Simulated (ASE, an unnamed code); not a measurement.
# Li-Al alloy (310) slab with Au (62 atoms): cheaper and dearer calculations compared

One fixed geometry of Li-Al alloy (310) slab with Au (62 atoms) is solved on a ladder of settings. A setting counts as converged where the r.m.s. difference of forces stays under 1 % of the r.m.s. force.

Program: the unnamed code. Level of theory: Kohn-Sham DFT, PBE+D3(BJ), PAW (set soft_2, large core), plane waves. Results are calculated unless marked as measured.

### 1. Set-up

The cell holds 62 atoms: 45 Li, 9 Al and 8 Au. Its edges and angles: a = 10.530 Å, b = 11.641 Å, c = 23.217 Å, α = 90.0°, β = 90.0°, γ = 107.5°. It derives from Li (bcc) and Al. Bcc Li (a = 3.51 Å), (310) slab of 9 repeat layers, 3 x 2 surface cells, 12 Å of vacuum; 9 atoms Al at random; 8 Au on hollow sites; displaced by a Gaussian of 0.03 Å. Regions: slab, 54 atoms (45 Li and 9 Al); Au adsorbates, 8 atoms (8 Au). Vacuum lies along c.

What the set-up can't give: The host structure and its lattice constant were typed by rule, without a check against the phase diagram. Beside vacuum, support functions can miss their usual error bounds without a warning. The levels lack spin–orbit coupling, which is large for the heavy elements here.

### 2. Plane-wave single point

The first run fixes the reference, at a cutoff of 420 eV.

input.yaml reads:

```yaml
crystal:
  lattice:
    - [10.53, 0.0, 0.0]
    - [-3.51, 11.09959, 0.0]
    - [0.0, 0.0, 23.217]
  atoms:
    - { symbol: Li, position: [0.99811, 0.49639, 0.25653] }
    - { symbol: Li, position: [0.42743, 0.79885, 0.30496] }
    - { symbol: Li, position: [0.19697, 0.59823, 0.35403] }
    - { symbol: Al, position: [0.63295, 0.90385, 0.40047] }
    - { symbol: Li, position: [0.40266, 0.70435, 0.44818] }
    - { symbol: Li, position: [0.16812, 0.50088, 0.49822] }
    - { symbol: Li, position: [0.60012, 0.80132, 0.54351] }
    - { symbol: Li, position: [0.36161, 0.6015, 0.59464] }
    - { symbol: Li, position: [0.8012, 0.89884, 0.64099] }
    - { symbol: Li, position: [0.33072, 0.49414, 0.25849] }
    - { symbol: Li, position: [0.76734, 0.80028, 0.30777] }
    - { symbol: Al, position: [0.53502, 0.60236, 0.35336] }
    - { symbol: Li, position: [0.96659, 0.89718, 0.40299] }
    - { symbol: Li, position: [0.73271, 0.70027, 0.45049] }
    - { symbol: Al, position: [0.49588, 0.49899, 0.49672] }
    - { symbol: Li, position: [0.93659, 0.80444, 0.54728] }
    - { symbol: Al, position: [0.70313, 0.601, 0.59439] }
    - { symbol: Li, position: [0.13311, 0.90097, 0.63975] }
    - { symbol: Li, position: [0.00282, 0.00031, 0.25716] }
    - { symbol: Li, position: [0.42683, 0.30147, 0.30362] }
    - { symbol: Al, position: [0.19551, 0.10129, 0.35439] }
    - { symbol: Li, position: [0.63853, 0.40112, 0.40375] }
    - { symbol: Li, position: [0.39697, 0.1989, 0.44742] }
    - { symbol: Li, position: [0.16875, 0.00043, 0.49773] }
    - { symbol: Li, position: [0.6031, 0.30182, 0.54559] }
    - { symbol: Al, position: [0.36583, 0.09935, 0.59309] }
    - { symbol: Li, position: [0.80638, 0.40038, 0.64056] }
    - { symbol: Li, position: [0.66336, 0.50047, 0.25796] }
    - { symbol: Al, position: [0.10125, 0.80159, 0.30586] }
    - { symbol: Al, position: [0.86634, 0.59748, 0.35279] }
    - { symbol: Li, position: [0.2955, 0.90349, 0.40293] }
    - { symbol: Li, position: [0.06661, 0.70254, 0.45054] }
    - { symbol: Li, position: [0.83323, 0.49685, 0.49899] }
    - { symbol: Li, position: [0.26957, 0.80189, 0.54404] }
    - { symbol: Li, position: [0.03289, 0.60302, 0.59558] }
    - { symbol: Li, position: [0.46657, 0.90156, 0.64265] }
    - { symbol: Li, position: [0.33709, 0.99737, 0.2612] }
    - { symbol: Li, position: [0.76918, 0.30037, 0.30753] }
    - { symbol: Al, position: [0.53272, 0.10359, 0.3537] }
    - { symbol: Li, position: [0.97238, 0.40213, 0.40244] }
    - { symbol: Li, position: [0.73624, 0.20228, 0.44949] }
    - { symbol: Li, position: [0.50071, 0.00242, 0.49611] }
    - { symbol: Li, position: [0.93084, 0.2991, 0.54455] }
    - { symbol: Li, position: [0.70403, 0.10211, 0.59167] }
    - { symbol: Li, position: [0.13548, 0.40263, 0.64568] }
    - { symbol: Li, position: [0.67062, 0.0041, 0.25916] }
    - { symbol: Li, position: [0.10116, 0.29926, 0.30668] }
    - { symbol: Li, position: [0.86505, 0.09953, 0.3532] }
    - { symbol: Li, position: [0.29719, 0.39929, 0.40099] }
    - { symbol: Li, position: [0.06751, 0.20102, 0.45262] }
    - { symbol: Li, position: [0.83535, 0.00389, 0.499] }
    - { symbol: Li, position: [0.26907, 0.30232, 0.54613] }
    - { symbol: Li, position: [0.03729, 0.0996, 0.59577] }
    - { symbol: Li, position: [0.4663, 0.39861, 0.6405] }
    - { symbol: Au, position: [0.36722, 0.76852, 0.73229] }
    - { symbol: Au, position: [0.70499, 0.76821, 0.73422] }
    - { symbol: Au, position: [0.03088, 0.42947, 0.73972] }
    - { symbol: Au, position: [0.51117, 0.53361, 0.73455] }
    - { symbol: Au, position: [0.22628, 0.16638, 0.66688] }
    - { symbol: Au, position: [0.88683, 0.17175, 0.67264] }
    - { symbol: Au, position: [0.55473, 0.16712, 0.67293] }
    - { symbol: Au, position: [0.03063, 0.76189, 0.7328] }
kpoints:
  mp_grid: { grid: [2, 2, 1] }
hamiltonian:
  xc: pbe
  dispersion: d3bj
  pseudopotentials: { kind: paw, core: large }
scf:
  occupations: { method: cold, width: 0.15 }
output:
  forces: true
  populations: intrinsic
  dos:
    method: { smearing: { sigma: 0.1 } }
    de: 0.1
    projected:
      site_lists:
        Al: [Al]
        Au: [Au]
        Li: [Li]
        slab: [0, 1, 2, 3, 4, 5, 6, 7, 8, 9, 10, 11, 12, 13, 14, 15, 16, 17, 18, 19, 20, 21, 22, 23, 24, 25, 26, 27, 28, 29, 30, 31, 32, 33, 34, 35, 36, 37, 38, 39, 40, 41, 42, 43, 44, 45, 46, 47, 48, 49, 50, 51, 52, 53]
        Au_adsorbates: [54, 55, 56, 57, 58, 59, 60, 61]
  eigenvalues: true
  write_density: true
  write_potential: true
  volumetric_format: npy
  elf: true
```

Started as:

```bash
$ dft run input.yaml --threads 4 --pin off --max-ram 8192MiB --backend cpu --events-out ev --progress --plain --runs-dir out
```

Numbers of over 12 decimals in the logs are rounded to 6 here.

Output:

```text
Engine: dft, aarch64-unknown-linux-gnu
Pseudopotentials: kind: paw
Pseudopotential: Li, paw, valence charge 3, recommended cutoff 420 eV (normal), Li.paw
Pseudopotential: Al, paw, valence charge 3, recommended cutoff 420 eV (normal), Al.paw
Pseudopotential: Au, paw, valence charge 11, recommended cutoff 420 eV (normal), Au.paw#standard-large-core
[... 5 lines on functional and potentials left out ...]
Crystal: 62 atoms, lattice volume = 2713.572 Å³
Basis set: ecut = 420 eV, 53037 PW (Γ), exchange–correlation on 144×160×320 points (8 copies of the dense FFT grid, shifted against one another)
Bands: 187, of which v1, the nominal top of the filled ones, is band 125 counted from 1 (124 counted from 0)
Symmetry: 1 space group operations
Space group: P1 (ITA 1), of the structure as read, at distance tolerance 1.4e-4 Å
k-points: 4
[... 7 lines on functional and potentials left out ...]
Initial density: superposition of atomic densities (neutral atoms: chi_scale 0, normalization atom)
Initial wavefunctions: pseudopotential atomic-orbital guess
Functional: x = pbe(κ = 0.804, μ = 0.219515), c = pbe(β = 0.066725)
SCF iter   1: F=—  HF=-98860.755348 eV  |F-HF|=—  |Δ(HF+E_count)|=         —  Δρ=2.00e-2  dr2=8.54e1  ethr=3.10e-3  ⟨swp⟩=13.5  Hψ=4926  notcnv=0
preconditioner: auto → LDOS  [metal: Δε(μ)=0.038 eV  Ē_g=4.339 eV  σ=0.150 eV  W_gap=0.18  n_scr=282 (ndim 8)  ℏωp=9.0 eV  f_vac=0.376  D(μ)=29.74/eV (n_scr^D=126)  β→1.0]
SCF iter   2: F=—  HF=-98857.244095 eV  |F-HF|=—  |Δ(HF+E_count)|=    3.51e0  S|Δr|=    0.00e0  Δρ=1.71e-2  dr2=6.10e1  ethr=3.10e-3  ⟨swp⟩=3.0  Hψ=1767  notcnv=0  defer=193
SCF iter   3: F=—  HF=-98851.855973 eV  |F-HF|=—  |Δ(HF+E_count)|=    5.39e0  S|Δr|=    0.00e0  Δρ=4.64e-3  dr2=3.16e0  ethr=3.10e-3  ⟨swp⟩=3.0  Hψ=1284  notcnv=0  defer=186
SCF iter   4: F=—  HF=-98851.477021 eV  |F-HF|=—  |Δ(HF+E_count)|=   3.79e-1  S|Δr|=    0.00e0  Δρ=1.86e-3  dr2=3.19e-1  ethr=1.26e-3  ⟨swp⟩=2.0  Hψ=1141  notcnv=0  defer=186
SCF iter   5: F=—  HF=-98851.449216 eV  |F-HF|=—  |Δ(HF+E_count)|=   2.78e-2  S|Δr|=    0.00e0  Δρ=6.47e-4  dr2=4.29e-2  ethr=1.27e-4  ⟨swp⟩=2.0  Hψ=906  notcnv=0  defer=186
SCF iter   6: F=—  HF=-98851.452071 eV  |F-HF|=—  |Δ(HF+E_count)|=   2.86e-3  S|Δr|=    0.00e0  Δρ=3.54e-4  dr2=9.71e-3  ethr=1.71e-5  ⟨swp⟩=2.0  Hψ=822  notcnv=0  defer=186
SCF iter   7: F=—  HF=-98851.451740 eV  |F-HF|=—  |Δ(HF+E_count)|=   3.32e-4  S|Δr|=    0.00e0  Δρ=1.23e-4  dr2=1.43e-3  ethr=3.88e-6  ⟨swp⟩=2.0  Hψ=853  notcnv=0  defer=186
SCF iter   8: F=—  HF=-98851.452034 eV  |F-HF|=—  |Δ(HF+E_count)|=   2.95e-4  S|Δr|=    0.00e0  Δρ=6.07e-5  dr2=3.62e-4  ethr=5.71e-7  ⟨swp⟩=2.0  Hψ=881  notcnv=0  defer=186
SCF iter   9: F=—  HF=-98851.452077 eV  |F-HF|=—  |Δ(HF+E_count)|=   4.30e-5  S|Δr|=    0.00e0  Δρ=2.28e-5  dr2=3.39e-5  ethr=1.45e-7  ⟨swp⟩=2.0  Hψ=883  notcnv=0  defer=186
SCF iter  10: F=—  HF=-98851.452268 eV  |F-HF|=—  |Δ(HF+E_count)|=   1.91e-4  S|Δr|=    0.00e0  Δρ=1.17e-5  dr2=8.31e-6  ethr=1.35e-8  ⟨swp⟩=2.0  Hψ=1031  notcnv=0  defer=189
SCF iter  11: F=—  HF=-98851.452270 eV  |F-HF|=—  |Δ(HF+E_count)|=   2.50e-6  S|Δr|=    0.00e0  Δρ=5.05e-6  dr2=1.70e-6  ethr=3.32e-9  ⟨swp⟩=2.0  Hψ=928  notcnv=0  defer=189
SCF iter  12: F=—  HF=-98851.452271 eV  |F-HF|=—  |Δ(HF+E_count)|=   8.43e-7  S|Δr|=    0.00e0  Δρ=1.77e-6  dr2=2.10e-7  ethr=6.81e-10  ⟨swp⟩=2.0  Hψ=886  notcnv=0  defer=189
SCF iter  13: F=-98851.452271 eV  HF=-98851.452271 eV  |F-HF|=3.21e-8  |Δ(HF+E_count)|=   1.22e-7  S|Δr|=    0.00e0  Δρ=1.09e-6  dr2=8.06e-8  ethr=4.00e-11  ⟨swp⟩=29.2  Hψ=6893  notcnv=0
SCF 1 converged in 13 iterations: F = -98851.452271 eV  dr2 = 8.06e-8
  greatest PAW one-centre occupation: 1.000 electrons in one spin orbital (limit 2), on the Li atom at site 9 (counted from 0), in its partial waves of l = 0
WARN: The output density's exchange-correlation potential varies sharply where the density is thin. Do not read a vacuum level from v_tot or v_xc, or from such a field of the output density. On a cell that repeats whose density bears no net charge and no dipole along the vacuum's axis use v_es (v_loc + v_h of the components); [...]
SCF converged after 13 iterations
Stability not checked: this state was not tested for a lower state beside it, because cold or Methfessel-Paxton smearing, or corrected tetrahedra, fill the levels in a way that the test cannot read (fill_not_monotonic; see scf.lower_state_search)
Free energy (F): -98851.452271 eV
Harris-Foulkes:  -98851.452271 eV  (|F-HF|=3.21e-8)
Internal energy: -98851.458302 eV  (E = F + TS)
E sigma→0 (E₀):  -98851.454281 eV
Entropy (-TS):   0.006030 eV (0.097 meV/atom)
Fermi energy:    -0.645211 eV
Step filling:    the computed levels leave a gap of 0.0043 eV = 0.0 smearing widths at the electron count; against every level under it full and every level over it empty, smearing changes F+E_penalty+E_count by -0.151 meV and its σ→0 estimate by -2.161 meV
--- Per-component energies (eV) ---
  E_band       = -4744.736906
  E_kinetic    = 3857.409446
  E_local      = -51678.293713  (includes V_loc(G=0)·N_el)
  E_nonlocal   = 322.348510
  E_hartree    = 23130.601387
  E_xc         = -3234.044436
  E_vxc        = -1953.222041  (∫ρ·V_xc dr)
  E_paw        = -81984.094714  (= ΣΔE_a)
  E_vpaw       = -1554.178720  (= ΣTr[D̂ρ^β])
  E_aug_tail   = 0.002960  (compensation charges beyond the density's cutoff)
  E_ewald      = 10744.044223
  E_disp       = -9.431965  (pairwise vdW)
  E_smearing   = 0.006030  (= −TS)
  E_closure    = -0.000000  (closes the sum)
  Σ components = -98851.452271   (vs F -98851.452271, Δ=0.00e0)
--- Forces (eV/Å), atoms counted from 1 ---
  atom   1  Li    -0.04605094     0.29594203     0.26263094
  atom   2  Li     0.07256539    -0.07711516     0.31561824
  atom   3  Li    -0.08499125     0.11932061    -0.04880106
  atom   4  Al    -0.05570827     0.10877116    -0.09884312
  atom   5  Li     0.21164264    -0.07336132    -0.07005991
  atom   6  Li     0.15925236     0.00688814     0.11669167
  atom   7  Li     0.14823715    -0.20693831    -0.21436547
  atom   8  Li     0.32170797     0.07697185     0.24403141
  atom   9  Li    -0.00778558    -0.05170571     0.54000568
  atom  10  Li     0.08027229     0.27827797     0.23344506
  atom  11  Li     0.06235968    -0.22439407     0.21541177
  atom  12  Al     0.12942816    -0.06072809     0.19669033
  atom  13  Li    -0.00266459     0.01256275    -0.21261437
  atom  14  Li    -0.16508369    -0.15221400    -0.17370626
[...]
atom  61  Au    -0.13150940    -0.02340000    -1.10746542
  atom  62  Au    -0.12105446     0.03579097    -0.85467166
  max |Σ_I F_I| component: 1.02e-4 eV/Å
--- Band table (eV) ---
  k-point 0: bands = ["-48.1736", "-48.1559", "-48.1471", "-48.1297", [... 171 levels ...], "2.9233", "2.9770", "3.0073", "3.0578", "3.1274", "3.1842", "3.2241", "3.2948", "3.3111", "3.4189", "3.4743", "3.4976"]
[...]
--- intrinsic populations: 62 sites ---
  site symbol       q [e]
     0     Li      2.6302
     1     Li      2.5707
     2     Li      2.7131
[...]
61     Au     11.3167
  spilling = -0.000000 (of n_electrons = 250.000000)
```

Elapsed: 94 s, on 4 threads of Arm Neoverse V2, shared host; peak memory 6.1 GiB; 6.1 min of CPU time.

In the SCF lines HF is the Harris–Foulkes energy and dr2 the Hartree energy of the density residual, in eV; the loop may stop once dr2 is under the threshold and the program's other checks hold. Hψ counts applications of the Hamiltonian.

The program notes that potentials were chosen by core size, it cut back its work space to fit the memory limit and the exchange-correlation potential is rough where the density is thin.

Read from the output:

- free energy: -98851.4523 eV
- free energy per atom: -1594.3783 eV/atom
- SCF cycles: 13
- r.m.s. force component: 0.2629 eV/Å
- longest force: 1.115 eV/Å
- Fermi energy: -0.6452 eV
- levels partly filled by over 2 per cent: 15

The r.m.s. force component of 0.26 eV/Å sets the scale for the differences below.

### 3. Functional RPBE+D3(BJ)

This functional strengthens the gradient correction of exchange, which tends to weaken binding against PBE. Besides, the parameters of the dispersion term change with the functional.

This step: Kohn-Sham DFT, RPBE+D3(BJ), PAW (set soft_2, large core), plane waves (unnamed code).

input.yaml, as its differences from that of step 2:

```diff
@@ -10,3 +10,3 @@
 hamiltonian:
-  xc: pbe
+  xc: rpbe
   dispersion: d3bj
@@ -17,3 +17,3 @@
   forces: true
-  populations: intrinsic
+  populations: true
   dos:
@@ -29,5 +29 @@
   eigenvalues: true
-  write_density: true
-  write_potential: true
-  volumetric_format: npy
-  elf: true
```

Output:

```text
[...]
Crystal: 62 atoms, lattice volume = 2713.572 Å³
Basis set: ecut = 420 eV, 53037 PW (Γ), exchange–correlation on 144×160×320 points (8 copies of the dense FFT grid, shifted against one another)
Bands: 187, of which v1, the nominal top of the filled ones, is band 125 counted from 1 (124 counted from 0)
Symmetry: 1 space group operations
[...]
k-points: 4
[...]
SCF iter   1: F=—  HF=-99069.933343 eV  |F-HF|=—  |Δ(HF+E_count)|=         —  Δρ=1.89e-2  dr2=8.49e1  ethr=3.10e-3  ⟨swp⟩=13.0  Hψ=4838  notcnv=0
[...]
SCF iter  13: F=—  HF=-99060.821323 eV  |F-HF|=—  |Δ(HF+E_count)|=   2.36e-7  S|Δr|=    0.00e0  Δρ=1.32e-6  dr2=1.19e-7  ethr=4.00e-11  ⟨swp⟩=24.2  Hψ=4706  notcnv=0
SCF iter  14: F=-99060.821323 eV  HF=-99060.821323 eV  |F-HF|=1.63e-9  |Δ(HF+E_count)|=   1.26e-8  S|Δr|=    0.00e0  Δρ=4.15e-7  dr2=1.42e-8  ethr=4.00e-11  ⟨swp⟩=5.2  Hψ=2329  notcnv=0
SCF 1 converged in 14 iterations: F = -99060.821323 eV  dr2 = 1.42e-8
[...]
SCF converged after 14 iterations
[...]
Free energy (F): -99060.821323 eV
[...]
Internal energy: -99060.827208 eV  (E = F + TS)
E sigma→0 (E₀):  -99060.823285 eV
Entropy (-TS):   0.005885 eV (0.095 meV/atom)
Fermi energy:    -0.553100 eV
[...]
Σ components = -99060.821323   (vs F -99060.821323, Δ=0.00e0)
--- Forces (eV/Å), atoms counted from 1 ---
  atom   1  Li    -0.05699540     0.28013790     0.67389674
  atom   2  Li     0.06600917     0.00800730     0.62292560
  atom   3  Li    -0.10252486     0.11308215     0.01598610
  atom   4  Al    -0.08612100     0.10043406    -0.11995307
[...]
atom  62  Au    -0.11558995     0.02528011    -1.15017317
  max |Σ_I F_I| component: 2.17e-5 eV/Å
--- Band table (eV) ---
[...]
--- Löwdin populations: 62 sites ---
  site symbol       q [e]
     0     Li      2.5830
     1     Li      2.5401
     2     Li      2.6685
[...]
61     Au     11.2289
  spilling = 0.017462 (of n_electrons = 250.000000)
```

It took 95 s on 4 threads; peak memory 6.1 GiB; 6.2 min of CPU time.

Forces differ from the reference by 145 meV/Å r.m.s., 55 % of their size.

### 4. Functional r2SCAN+D3(BJ) (small core, 500 eV)

The meta-GGA r2SCAN uses the kinetic energy density as well as the density and its gradient. Besides, the parameters of the dispersion term change with the functional, the potentials change from large to small cores and the cutoff goes from 420 to 500 eV.

This step: Kohn-Sham DFT, r2SCAN+D3(BJ), PAW (set soft_2), plane waves (unnamed code).

input.yaml, as its differences from that of step 3:

```diff
@@ -10,5 +10,4 @@
 hamiltonian:
-  xc: rpbe
+  xc: r2scan
   dispersion: d3bj
-  pseudopotentials: { kind: paw, core: large }
 scf:
@@ -19,3 +18,3 @@
   dos:
-    method: { smearing: { sigma: 0.1 } }
+    method: { smearing: { sigma: 0.08 } }
     de: 0.1
```

Output:

```text
Warning: the engine holds no damping parameters fitted to this dispersion correction and functional, so the run takes those fitted to r2scan beside the three-body term, which d3bj leaves out (hamiltonian.dispersion, under Limitations)
[...]
Crystal: 62 atoms, lattice volume = 2713.572 Å³
Basis set: ecut = 500 eV, 68853 PW (Γ), exchange–correlation on 320×360×720 points (64 copies of the dense FFT grid, shifted against one another)
Bands: 219, of which v1, the nominal top of the filled ones, is band 157 counted from 1 (156 counted from 0)
Symmetry: 1 space group operations
[...]
k-points: 4
[...]
SCF iter   1: F=—  HF=-119396.341608 eV  |F-HF|=—  |Δ(HF+E_count)|=         —  Δρ=6.84e-3  dr2=4.04e1  dr2_τ=2.32e-1  ethr=1.77e-3  ⟨swp⟩=11.8  Hψ=5090  notcnv=0  defer=1
[...]
SCF iter  11: F=—  HF=-119394.825047 eV  |F-HF|=—  |Δ(HF+E_count)|=   4.44e-7  S|Δr|=    0.00e0  Δρ=2.09e-6  dr2=3.14e-7  dr2_τ=1.57e-8  ethr=3.50e-10  ⟨swp⟩=2.0  Hψ=1192  notcnv=0  defer=193
SCF iter  12: F=-119394.825047 eV  HF=-119394.825047 eV  |F-HF|=3.89e-8  |Δ(HF+E_count)|=   9.01e-8  S|Δr|=    0.00e0  Δρ=9.89e-7  dr2=5.99e-8  dr2_τ=4.30e-9  ethr=3.18e-11  ⟨swp⟩=17.8  Hψ=5014  notcnv=0
SCF 1 converged in 12 iterations: F = -119394.825047 eV  dr2 = 5.99e-8
[...]
SCF converged after 12 iterations
[...]
Free energy (F): -119394.825047 eV
[...]
Internal energy: -119394.832431 eV  (E = F + TS)
E sigma→0 (E₀):  -119394.827509 eV
Entropy (-TS):   0.007384 eV (0.119 meV/atom)
Fermi energy:    -0.394802 eV
[...]
Σ components = -119394.825047   (vs F -119394.825047, Δ=0.00e0)
--- Forces (eV/Å), atoms counted from 1 ---
  atom   1  Li    -0.05551825     0.33787791     0.20328282
  atom   2  Li     0.07299101    -0.09210612     0.30669029
  atom   3  Li    -0.10157004     0.14068411    -0.06849026
  atom   4  Al    -0.07810617     0.14136042    -0.14698556
[...]
atom  62  Au    -0.13496220     0.04538914    -0.86945789
  max |Σ_I F_I| component: 1.68e-4 eV/Å
--- Band table (eV) ---
[...]
--- Löwdin populations: 62 sites ---
  site symbol       q [e]
     0     Li      2.5695
     1     Li      2.5332
     2     Li      2.6666
[...]
61     Au     19.2461
  spilling = 0.013809 (of n_electrons = 314.000000)
```

Elapsed: 3.8 min, on 4 threads; peak memory 7.2 GiB; 15 min of CPU time.

Notices of the run: dispersion damping borrowed.

Keys that differ from the reference: hamiltonian.pseudopotentials.core removed, hamiltonian.pseudopotentials.kind removed and hamiltonian.xc = "r2scan".

Forces differ from the reference by 39 meV/Å r.m.s., 15 % of their size. It took 3.8 min and 12 cycles; the reference's time can't be set against it, since the two runs asked for unlike analyses.

[end of part 1 of 3]

[Logs are printed without paths, hosts, clocks, repeated set-up lines and the standing remarks that a program may print on its own settings, such as how far it seeks lower states.]

[Hosts, paths, dates, database ids (printed as entryN), source tags and the programs' standing remarks are cut or masked in the printed files.]
